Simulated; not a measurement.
# 5-layer 1T-PtS2 (AA) in a perpendicular field

Aim: how the 5-layer 1T-PtS2 (AA) screens a field along its normal, and what the field does to its bands. A positive field points along +c.

Method: plane-wave DFT, PBE-D3(BJ), built-in PAW.

This is a report of a sequence of runs, with most program output left out.

## Step 1: The structure

The cell holds 15 atoms: 10 S and 5 Pt. Its edges and angles: a = 3.570 Å, b = 3.570 Å, c = 75.170 Å, α = 90.0°, β = 90.0°, γ = 120.0°. Regions: layer 1: 1T-PtS2, 3 atoms (2 S and 1 Pt); layer 2: 1T-PtS2, 3 atoms (2 S and 1 Pt); layer 3: 1T-PtS2, 3 atoms (2 S and 1 Pt); layer 4: 1T-PtS2, 3 atoms (2 S and 1 Pt); layer 5: 1T-PtS2, 3 atoms (2 S and 1 Pt). Vacuum lies along c.

## Step 2: Relaxing the slab

The starting cell is a guess, so the in-plane lattice and the atoms are relaxed first, with the slab cut off from its images along the normal.

File input.yaml:

```yaml
crystal:
  lattice:
    - [3.57, 0.0, 0.0]
    - [-1.785, 3.0917106915, 0.0]
    - [0.0, 0.0, 75.1704319631]
  atoms:
    - { symbol: S, position: [0.6666666667, 0.3333333333, 0.353197385] }
    - { symbol: Pt, position: [0.0, 0.0, 0.3665941844] }
    - { symbol: S, position: [0.3333333333, 0.6666666667, 0.3799909838] }
    - { symbol: S, position: [0.6666666667, 0.3333333333, 0.4199002928] }
    - { symbol: Pt, position: [0.0, 0.0, 0.4332970922] }
    - { symbol: S, position: [0.3333333333, 0.6666666667, 0.4466938916] }
    - { symbol: S, position: [0.6666666667, 0.3333333333, 0.4866032006] }
    - { symbol: Pt, position: [0.0, 0.0, 0.5] }
    - { symbol: S, position: [0.3333333333, 0.6666666667, 0.5133967994] }
    - { symbol: S, position: [0.6666666667, 0.3333333333, 0.5533061084] }
    - { symbol: Pt, position: [0.0, 0.0, 0.5667029078] }
    - { symbol: S, position: [0.3333333333, 0.6666666667, 0.5800997072] }
    - { symbol: S, position: [0.6666666667, 0.3333333333, 0.6200090162] }
    - { symbol: Pt, position: [0.0, 0.0, 0.6334058156] }
    - { symbol: S, position: [0.3333333333, 0.6666666667, 0.646802615] }
  periodic: [true, true, false]
kpoints:
  mp_grid: { grid: [12, 12, 1] }
hamiltonian:
  xc: pbe
  dispersion: d3bj
scf:
  occupations: { method: fermi_dirac, width: 0.05 }
  convergence: { dr2_threshold: 1.0e-09 }
relax:
  f_tol: 0.004
  max_steps: 90
  cell: {}
output:
  write_potential: true
  write_density: true
  volumetric_format: npy
```

Started as:

```bash
dft run input.yaml --threads 4 --pin off --max-ram 12288MiB --backend cpu --events-out ev --progress --plain --runs-dir out
```

Run time: 5.6 min. Hardware: 4 threads of Intel Xeon Platinum 8175M at 2.50GHz (Skylake/Cascade Lake), shared host; peak memory 2.5 GiB; 22 min of CPU time.

The steps of the relaxation:

| step | energy less that of the first step (eV) | largest force component (eV/Å) | volume (Å³) |
| --- | --- | --- | --- |
| 1 | 0.0000 | 3.0884 | 829.69 |
| 2 | -3.1483 | 0.4187 | 837.22 |
| 3 | -3.2578 | 0.1225 | 818.76 |
| 4 | -3.2857 | 0.0555 | 824.68 |
| 5 | -3.3050 | 0.0147 | 829.42 |
| 6 | -3.3082 | 0.0406 | 832.33 |
| 7 | -3.3095 | 0.0152 | 832.06 |
| 8 | -3.3102 | 0.0050 | 831.52 |
| 9 | -3.3103 | 0.0018 | 831.61 |
| 10* | -3.3104 | 0.0018 | 831.61 |

Relaxation steps marked * repeat the geometry before them on a plane-wave basis chosen anew for their cell, so energy and pressure can jump there.

Forces are held to the 12 operations that the run works with; a distortion that breaks them can't arise in this run.

| cell as run | before | after | change |
| --- | --- | --- | --- |
| a (Å) | 3.570 | 3.574 | +0.1 % |
| b (Å) | 3.570 | 3.574 | +0.1 % |

The atoms that moved most (Å, along periodic axes as changes of fractional coordinates times the final cell, across vacuum about the mean position):

| atom | dx | dy | dz | length |
| --- | --- | --- | --- | --- |
| S13 | 0.000 | 0.000 | -0.840 | 0.840 |
| S3 | 0.000 | 0.000 | 0.840 | 0.840 |
| Pt14 | 0.000 | 0.000 | -0.645 | 0.645 |
| Pt2 | 0.000 | 0.000 | 0.645 | 0.645 |
| S6 | 0.000 | 0.000 | 0.535 | 0.535 |
| S10 | 0.000 | 0.000 | -0.535 | 0.535 |
| S15 | 0.000 | 0.000 | -0.418 | 0.418 |
| S1 | 0.000 | 0.000 | 0.418 | 0.418 |

This step gave:

```
energy at zero smearing : -71646.8987 eV
```

The lattice constant a goes from 3.570 to 3.574 Å.

## Step 3: Single point, field 0, start network

A sawtooth potential applies the field, turning back in the middle of the vacuum. With the dipole correction the typed value is the field outside the slab. The induced dipole is small, so the SCF threshold is tight.

The cell differs from the one that the last finished run ended in (c 75.170 → 39.234 Å).

File input.yaml:

```yaml
crystal:
  lattice:
    - [3.5741457176, 0.0, 0.0]
    - [-1.7870728588, 3.0953009883, 0.0]
    - [0.0, 0.0, 39.2336365198]
  atoms:
    - { symbol: S, position: [0.6666666667, 0.3333333333, 0.2293949987] }
    - { symbol: Pt, position: [0.0, 0.0, 0.2608496185] }
    - { symbol: S, position: [0.3333333333, 0.6666666667, 0.2914779632] }
    - { symbol: S, position: [0.6666666667, 0.3333333333, 0.3497553038] }
    - { symbol: Pt, position: [0.0, 0.0, 0.3806433082] }
    - { symbol: S, position: [0.3333333333, 0.6666666667, 0.411506463] }
    - { symbol: S, position: [0.6666666667, 0.3333333333, 0.4691230424] }
    - { symbol: Pt, position: [0.0, 0.0, 0.5] }
    - { symbol: S, position: [0.3333333333, 0.6666666667, 0.5308769576] }
    - { symbol: S, position: [0.6666666667, 0.3333333333, 0.588493537] }
    - { symbol: Pt, position: [0.0, 0.0, 0.6193566918] }
    - { symbol: S, position: [0.3333333333, 0.6666666667, 0.6502446962] }
    - { symbol: S, position: [0.6666666667, 0.3333333333, 0.7085220368] }
    - { symbol: Pt, position: [0.0, 0.0, 0.7391503815] }
    - { symbol: S, position: [0.3333333333, 0.6666666667, 0.7706050013] }
kpoints:
  mp_grid: { grid: [18, 18, 1] }
  band_path:
    path: [[0, 0, 0], [0.5, 0, 0], [0.33333333, 0.33333333, 0], [0, 0, 0]]
    npoints: 16
hamiltonian:
  xc: pbe
  dispersion: d3bj
scf:
  occupations: { method: fermi_dirac, width: 0.05 }
  convergence: { dr2_threshold: 1.0e-10 }
efield:
  axis: 3
  dipole_correction: true
  ramp_position: 0.97
  ramp_width: 0.06
  amplitude: 0
output:
  dos: { projected: true, e_range: [-6, 5] }
  bader: true
  write_potential: true
  write_density: true
  volumetric_format: npy
  elf: true
```

The job ended after 2.4 min (4 threads; peak memory 2.2 GiB).

This step gave:

```yaml
energy_at_zero_smearing: -71646.9016 eV
dipole_along_the_normal: -6.57e-7 e·Å
gap_along_the_path: 0.2967 eV
smallest_direct_gap_along_the_path: 0.9065 eV
ionisation_energy_upper_face: 5.213 eV
electron_affinity_upper_face: 4.916 eV
gap_the_smaller_of_path_and_mesh: 0.2967 eV
```

Running mean over a fixed 2.8 Å (it still follows the layers) of the planar mean; the ramp of the sawtooth is left out. The electron's electrostatic potential energy less the Fermi level by z:

| z (Å) | electron's electrostatic potential energy less the Fermi level (eV) |
| --- | --- |
| 4 | 5.11 |
| 5 | 5.11 |
| 6 | 5.08 |
| 7 | 4.39 |
| 8 | 0.499 |
| 9 | -5.79 |
| 10 | -10.2 |
| 11 | -8.66 |
| 12 | -3.67 |
| 13 | -3.26 |
| 14 | -7.90 |
| 15 | -10.4 |
| 16 | -7.19 |
| 17 | -3.16 |
| 18 | -4.25 |
| 19 | -9.40 |
| 20 | -10.1 |
| 21 | -5.36 |
| 22 | -3.01 |
| 23 | -5.82 |
| 24 | -10.2 |
| 25 | -9.06 |
| 26 | -3.85 |
| 27 | -3.14 |
| 28 | -7.49 |
| 29 | -10.3 |
| 30 | -7.31 |
| 31 | -0.727 |
| 32 | 3.74 |
| 33 | 5.05 |
| 34 | 5.11 |
| 35 | 5.11 |

The density of states has structure finer than the step of the table below, so its rows give means over 0.2 eV, whole bins alone (the curve runs from -6 to 2.19 eV). Peaks (eV: height): -4.81: 25.4, -4.68: 29.9, -3.44: 29.8, -3.35: 31.2, -1.56: 22.3, 1.09: 25.3, 1.44: 20.5.

The density of states by energy, zero at the Fermi level of the run, which the smearing sets inside the gap; means over each step:

| energy (eV) | density of states (states/eV a cell) |
| --- | --- |
| -5.8 | 13.5 |
| -5.6 | 6.81 |
| -5.4 | 7.48 |
| -5.2 | 11.8 |
| -5.0 | 16.2 |
| -4.8 | 22.3 |
| -4.6 | 20.9 |
| -4.4 | 12.7 |
| -4.2 | 5.55 |
| -4.0 | 2.70 |
| -3.8 | 7.21 |
| -3.6 | 19.3 |
| -3.4 | 26.6 |
| -3.2 | 14.1 |
| -3.0 | 9.95 |
| -2.8 | 11.0 |
| -2.6 | 13.4 |
| -2.4 | 13.7 |
| -2.2 | 13.6 |
| -2.0 | 16.3 |
| -1.8 | 13.6 |
| -1.6 | 15.1 |
| -1.4 | 8.06 |
| -1.2 | 4.16 |
| -1.0 | 3.66 |
| -0.8 | 3.37 |
| -0.6 | 2.94 |
| -0.4 | 1.84 |
| -0.2 | 0.564 |
| 0.0 | 0.00284 |
| 0.2 | 1.44 |
| 0.4 | 6.05 |
| 0.6 | 8.28 |
| 0.8 | 10.5 |
| 1.0 | 14.1 |
| 1.2 | 12.8 |
| 1.4 | 14.4 |
| 1.6 | 13.9 |
| 1.8 | 10.4 |
| 2.0 | 7.07 |

Projected DOS per atom over height of the atomic layer and energy from the Fermi level. Layers: S Pt S S Pt S S Pt S S Pt S S Pt S from below.

Values in states/eV, 22 rows by 15 columns, each cell a mean:
```
0.25 0.24 0.32 0.50 0.42 0.54 0.58 0.47 0.58 0.54 0.42 0.50 0.32 0.24 0.25
0.85 0.80 1.00 0.97 0.80 0.92 0.82 0.67 0.82 0.92 0.80 0.97 1.00 0.80 0.85
1.04 1.00 1.07 0.72 0.63 0.71 0.77 0.70 0.77 0.71 0.63 0.72 1.07 1.00 1.04
0.80 0.82 0.76 0.74 0.77 0.73 0.78 0.82 0.78 0.73 0.77 0.74 0.76 0.82 0.80
0.48 0.48 0.32 0.45 0.62 0.50 0.42 0.54 0.42 0.50 0.62 0.45 0.32 0.48 0.48
0.06 0.06 0.03 0.10 0.12 0.07 0.11 0.15 0.11 0.07 0.12 0.10 0.03 0.06 0.06
0.03 0.01 0.06 0.09 0.01 0.09 0.10 0.02 0.10 0.09 0.01 0.09 0.06 0.01 0.03
0.14 0.07 0.18 0.27 0.11 0.26 0.26 0.11 0.26 0.26 0.11 0.27 0.18 0.07 0.14
0.26 0.13 0.21 0.31 0.16 0.31 0.29 0.17 0.29 0.31 0.16 0.31 0.21 0.13 0.26
0.90 0.45 0.63 0.44 0.28 0.45 0.42 0.28 0.42 0.45 0.28 0.44 0.63 0.45 0.90
1.29 0.84 1.15 0.90 0.60 0.88 0.93 0.61 0.93 0.88 0.60 0.90 1.15 0.84 1.29
0.98 0.93 0.87 1.01 1.05 1.01 0.97 1.00 0.97 1.01 1.05 1.01 0.87 0.93 0.98
0.98 1.11 0.78 0.78 1.05 0.80 0.79 1.05 0.79 0.80 1.05 0.78 0.78 1.11 0.98
0.59 0.86 0.52 0.62 1.00 0.60 0.63 1.02 0.63 0.60 1.00 0.62 0.52 0.86 0.59
0.73 2.59 0.69 0.66 1.74 0.67 0.61 1.64 0.61 0.67 1.74 0.66 0.69 2.59 0.73
0.37 2.36 0.46 0.58 3.37 0.54 0.57 3.48 0.57 0.54 3.37 0.58 0.46 2.36 0.37
0.13 0.28 0.15 0.20 0.41 0.21 0.23 0.42 0.23 0.21 0.41 0.20 0.15 0.28 0.13
0.30 1.58 0.34 0.30 1.24 0.30 0.31 1.22 0.31 0.30 1.24 0.30 0.34 1.58 0.30
0.85 2.40 0.95 0.84 2.66 0.81 0.81 2.61 0.81 0.81 2.66 0.84 0.95 2.40 0.85
0.83 1.59 0.51 0.60 1.50 0.66 0.64 1.57 0.64 0.66 1.50 0.60 0.51 1.59 0.83
0.52 0.75 0.21 0.36 0.72 0.30 0.34 0.73 0.34 0.30 0.72 0.36 0.21 0.75 0.52
0.74 1.19 0.80 0.68 1.15 0.65 0.61 1.04 0.61 0.65 1.15 0.68 0.80 1.19 0.74
```
Columns: height of the atomic layer (Å) from 9 to 30.2 (not evenly spaced); rows upwards: energy from the Fermi level (eV) from -5.96 to 2.14.

The electronic bands at the labelled points (eV, zero at the Fermi level of the run, which the smearing sets inside the gap):

| point | band 72 | band 73 | band 74 | band 75 | band 76 | band 77 | band 78 | band 79 |
| --- | --- | --- | --- | --- | --- | --- | --- | --- |
| Γ | -1.35 | -0.99 | -0.52 | -0.10 | 1.32 | 1.32 | 1.55 | 1.55 |
| halfway | -1.61 | -1.35 | -0.99 | -0.60 | 0.31 | 0.52 | 0.79 | 0.88 |
| M | -2.72 | -2.35 | -1.95 | -1.63 | 0.92 | 0.95 | 1.20 | 1.25 |
| halfway | -2.00 | -1.79 | -1.70 | -1.69 | 0.55 | 0.68 | 0.86 | 1.03 |
| K | -1.98 | -1.98 | -1.85 | -1.85 | 0.31 | 0.31 | 0.62 | 0.62 |
| halfway | -1.46 | -1.28 | -1.03 | -0.79 | 0.29 | 0.52 | 0.77 | 0.79 |
| Γ | -1.35 | -0.99 | -0.52 | -0.10 | 1.32 | 1.32 | 1.55 | 1.55 |

ELF in the ca plane at fractional y = 0.000, with atoms of Pt within 0.2 Å of it. It is the smooth field of the valence electrons, not physical close to the nuclei.

Ten even steps from '0' (0.00) to '9' (0.70), each cell a mean:
```
00000000000000000001358998642000135899864200
00000000000000000012334775432100234577543210
00000000000000001356764334565212566433456521
00000000000000014789985324798413798532479841
00000000000000025899985224898524898522489852
00000000000000013578875334787313687533478731
00000000000000000134544554453101344455445310
00000000000000000001346897432000134689743200
00000000000000000001369999742000136999974200
```
Columns run along c (16.0 Å, from fractional 0.04 to 0.45 of the cell), rows up along a (3.6 Å). Atoms in or near the plane, at fractional coordinates: Pt at (0.26, 0.00), Pt at (0.38, 0.00).

Valence density in the ca plane at fractional y = 0.000, with atoms of Pt within 0.2 Å of it. It is the smooth field of the valence electrons, not physical close to the nuclei.

Values in units of 1e0 e/Å³, 5 rows by 16 columns, each cell a mean:
```
0.0 0.0 0.0 0.0 0.0 0.0 0.0 0.4 5.4 2.4 0.1 0.1 1.0 6.1 1.0 0.1
0.0 0.0 0.0 0.0 0.0 0.0 0.1 0.3 0.6 0.4 0.2 0.1 0.4 0.6 0.4 0.1
0.0 0.0 0.0 0.0 0.0 0.0 0.1 0.3 0.2 0.3 0.2 0.2 0.4 0.2 0.4 0.2
0.0 0.0 0.0 0.0 0.0 0.0 0.1 0.3 1.2 0.7 0.1 0.1 0.4 1.3 0.4 0.1
0.0 0.0 0.0 0.0 0.0 0.0 0.0 0.4 7.2 3.4 0.1 0.1 1.4 8.3 1.4 0.1
```
Columns run along c (16.0 Å, from fractional 0.04 to 0.45 of the cell), rows up along a (3.6 Å). Atoms in or near the plane, at fractional coordinates: Pt at (0.26, 0.00), Pt at (0.38, 0.00).

Electrostatic potential energy in the ca plane at fractional y = 0.000, with atoms of Pt within 0.2 Å of it. With pseudopotentials it is smooth inside the atoms' cores, unlike the true potential.

Values in eV, 5 rows by 16 columns, each cell a mean:
```
 10  10  10  10  10  10  10   3 -47 -24   8   9  -8 -53  -8   9
 10  10  10  10  10  10   9   5  -1   2   7   8   4  -2   4   8
 10  10  10  10  10  10   8   3   6   4   5   6   3   6   3   6
 10  10  10  10  10  10   9   5 -11  -2   7   8   2 -13   2   8
 10  10  10  10  10  10  10   1 -56 -31   8   9 -13 -61 -12   9
```
Columns run along c (16.0 Å, from fractional 0.04 to 0.45 of the cell; values clipped at the 3rd and 97th percentile), rows up along a (3.6 Å). Atoms in or near the plane, at fractional coordinates: Pt at (0.26, 0.00), Pt at (0.38, 0.00).

The gap is 0.30 eV, with the valence edge 5.21 eV and the conduction edge 4.92 eV under the upper vacuum level. Spin-orbit coupling, left out in this run, matters for the bands of elements this heavy.

## Step 4: Atoms held, field 0.1 V/Å

Changes to input.yaml since step 3:

```diff
@@ -35,8 +35,6 @@
   dipole_correction: true
-  ramp_position: 0.97
-  ramp_width: 0.06
-  amplitude: 0
+  ramp_position: 0.9681
+  ramp_width: 0.0637
+  amplitude: 0.1
 output:
-  dos: { projected: true, e_range: [-6, 5] }
-  bader: true
   write_potential: true
@@ -44,2 +42 @@
   volumetric_format: npy
-  elf: true
```

Run time: 92 s. Hardware: 4 threads; peak memory 2.1 GiB; 6 min of CPU time.

The dipole is 0.136 e·Å, and the gap 0.293 eV.

## Step 5: Single point, field -0.1 V/Å

Changes to input.yaml since step 4:

```diff
@@ -37,3 +37,3 @@
   ramp_width: 0.0637
-  amplitude: 0.1
+  amplitude: -0.1
 output:
```

The job ended after 92 s (4 threads; peak memory 2.1 GiB).

The dipole is -0.136 e·Å, and the gap 0.293 eV.

## Step 6: Atoms held, field 0.2 V/Å

Changes to input.yaml since step 5:

```diff
@@ -37,3 +37,3 @@
   ramp_width: 0.0637
-  amplitude: -0.1
+  amplitude: 0.2
 output:
```

Elapsed: 90 s, on 4 threads; peak memory 2.1 GiB; 5.9 min of CPU time.

The dipole is 0.272 e·Å, and the gap 0.281 eV.

## Step 7: Single point, field -0.2 V/Å

Changes to input.yaml since step 6:

```diff
@@ -37,3 +37,3 @@
   ramp_width: 0.0637
-  amplitude: 0.2
+  amplitude: -0.2
 output:
```

Elapsed: 91 s, on 4 threads; peak memory 2.2 GiB.

The dipole is -0.272 e·Å, and the gap 0.281 eV.

## Step 8: Single point, field 0.35 V/Å

Changes to input.yaml since step 7:

```diff
@@ -35,6 +35,8 @@
   dipole_correction: true
-  ramp_position: 0.9681
-  ramp_width: 0.0637
-  amplitude: -0.2
+  ramp_position: 0.9532
+  ramp_width: 0.0936
+  amplitude: 0.35
 output:
+  dos: { projected: true, e_range: [-6, 5] }
+  bader: true
   write_potential: true
@@ -42 +44,2 @@
   volumetric_format: npy
+  elf: true
```

Run time: 2.3 min. Hardware: 4 threads; peak memory 2.2 GiB; 9.1 min of CPU time.

The dipole is 0.477 e·Å, and the gap 0.254 eV.

## Step 9: Response, atoms held

This step: plane-wave DFT, PBE-D3(BJ), built-in PAW; response to a field along the normal, atoms held.

The dipoles give the slope, and the difference of two potentials shows where the field is screened.

This step gave:

```
equivalent conductor thickness p/(ε₀AE) : 22.23 Å
distance between the outer atoms        : 21.23 Å
```

Dipole of the cell against applied field:

| applied field (V/Å) | dipole of the cell (e·Å) |
| --- | --- |
| -0.200 | -0.272 |
| -0.100 | -0.136 |
| 0.000 | -6.6e-7 |
| 0.100 | 0.136 |
| 0.200 | 0.272 |
| 0.350 | 0.477 |

Local field over the applied field, running mean. From the potentials at -0.1 and 0.1 V/Å; running mean over 2.5 Å. Local field over applied field against z:

| z (Å) | local field over applied field |
| --- | --- |
| 5 | 0.996 |
| 6 | 0.971 |
| 7 | 0.828 |
| 8 | 0.508 |
| 9 | 0.179 |
| 10 | 0.0317 |
| 11 | 0.0419 |
| 12 | 0.0833 |
| 13 | 0.0865 |
| 14 | 0.0440 |
| 15 | 0.0143 |
| 16 | 0.0443 |
| 17 | 0.0782 |
| 18 | 0.0647 |
| 19 | 0.0267 |
| 20 | 0.0192 |
| 21 | 0.0563 |
| 22 | 0.0811 |
| 23 | 0.0536 |
| 24 | 0.0176 |
| 25 | 0.0336 |
| 26 | 0.0780 |
| 27 | 0.0904 |
| 28 | 0.0523 |
| 29 | 0.0238 |
| 30 | 0.125 |
| 31 | 0.424 |
| 32 | 0.764 |
| 33 | 0.954 |
| 34 | 0.994 |

Electrons, planar mean, per unit field. Table of induced electron density by z:

z (Å), induced electron density (e/Å³ per V/Å) and a bar from the least value:
```
        5    0.00002 ###############
        6    0.00014 ###############
        7    0.00096 ###################
        8    0.00337 ##############################
        9    0.00137 #####################
       10   -0.00002 ##############
       11   -0.00022 #############
       12   -0.00028 #############
       13    0.00031 ################
       14    0.00050 #################
       15   -0.00002 ##############
       16   -0.00064 ###########
       17   -0.00020 ##############
       18    0.00032 ################
       19   -0.00003 ##############
       20    0.00006 ###############
       21   -0.00052 ############
       22    0.00003 ###############
       23    0.00062 #################
       24   -0.00002 ##############
       25   -0.00008 ##############
       26   -0.00035 #############
       27    0.00025 ################
       28    0.00065 #################
       29    0.00002 ###############
       30   -0.00112 #########
       31   -0.00313 
       32   -0.00144 ########
       33   -0.00022 #############
       34   -0.00003 ##############
```

The smaller of the gaps on the path and on the k-mesh, counted as 0 under 0.03 eV. Gap against applied field:

| applied field (V/Å) | gap (eV) |
| --- | --- |
| -0.200 | 0.281 |
| -0.100 | 0.293 |
| 0.000 | 0.297 |
| 0.100 | 0.293 |
| 0.200 | 0.281 |
| 0.350 | 0.254 |

By hand: between -0.1 and 0.1 V/Å the dipole changes by 0.2719 e·Å, a slope of 1.359 e·Å²/V. A perfect conductor of thickness t has p = ε₀AEt, so t = 180.95 × 1.359 / 11.063 = 22.23 Å (e/ε₀ = 180.95 V·Å, A in Å²).

The induced dipole is that of a conductor 22.23 Å thick.

## Step 10: Field on, atoms free, field 0.1 V/Å

This step: plane-wave DFT, PBE-D3(BJ), built-in PAW.

Now the atoms may follow the field. A weak field makes forces of meV/Å to tens of meV/Å, so the force tolerance is set well below the usual one.

Changes to input.yaml since step 8:

```diff
@@ -22,6 +22,3 @@
 kpoints:
-  mp_grid: { grid: [18, 18, 1] }
-  band_path:
-    path: [[0, 0, 0], [0.5, 0, 0], [0.33333333, 0.33333333, 0], [0, 0, 0]]
-    npoints: 16
+  mp_grid: { grid: [12, 12, 1] }
 hamiltonian:
@@ -35,8 +32,9 @@
   dipole_correction: true
-  ramp_position: 0.9532
-  ramp_width: 0.0936
-  amplitude: 0.35
+  ramp_position: 0.9681
+  ramp_width: 0.0637
+  amplitude: 0.1
+relax:
+  f_tol: 0.001
+  max_steps: 60
 output:
-  dos: { projected: true, e_range: [-6, 5] }
-  bader: true
   write_potential: true
@@ -44,2 +42 @@
   volumetric_format: npy
-  elf: true
```

Run time: 47 s. Hardware: 4 threads; peak memory 1.4 GiB; 3.1 min of CPU time.

Hardly anything moved in the relaxation; the energy changed by under 0.2 meV an atom.

Numbers from this step:

```
energy at zero smearing : -71646.9087 eV
dipole along the normal : 0.1360 e·Å
```

The relaxation took 2 steps and lowered the energy by 2.6e-6 eV; the largest force on the free atoms ends at 9.9e-4 eV/Å.

The dipole is 0.136 e·Å, and the gap on the mesh 0.378 eV.

[end of part 1 of 2]

[Logs are printed without paths, hosts, clocks, repeated set-up lines and the standing remarks that a program may print on its own settings, such as how far it seeks lower states.]

[Hosts, paths, dates, database ids (printed as entryN), source tags and the programs' standing remarks are cut or masked in the printed files.]

[Maps of the electrostatic potential energy from the program leave out the sawtooth potential of an applied field or a dipole correction, so their vacuum need not be flat; planar profiles and work functions include it.]

[The density of states shown here was stored with 400 of the rows of the run's finer table, so its peaks can read low, often by over a quarter, or be missed, and its means over a window can be off by a tenth or more.]
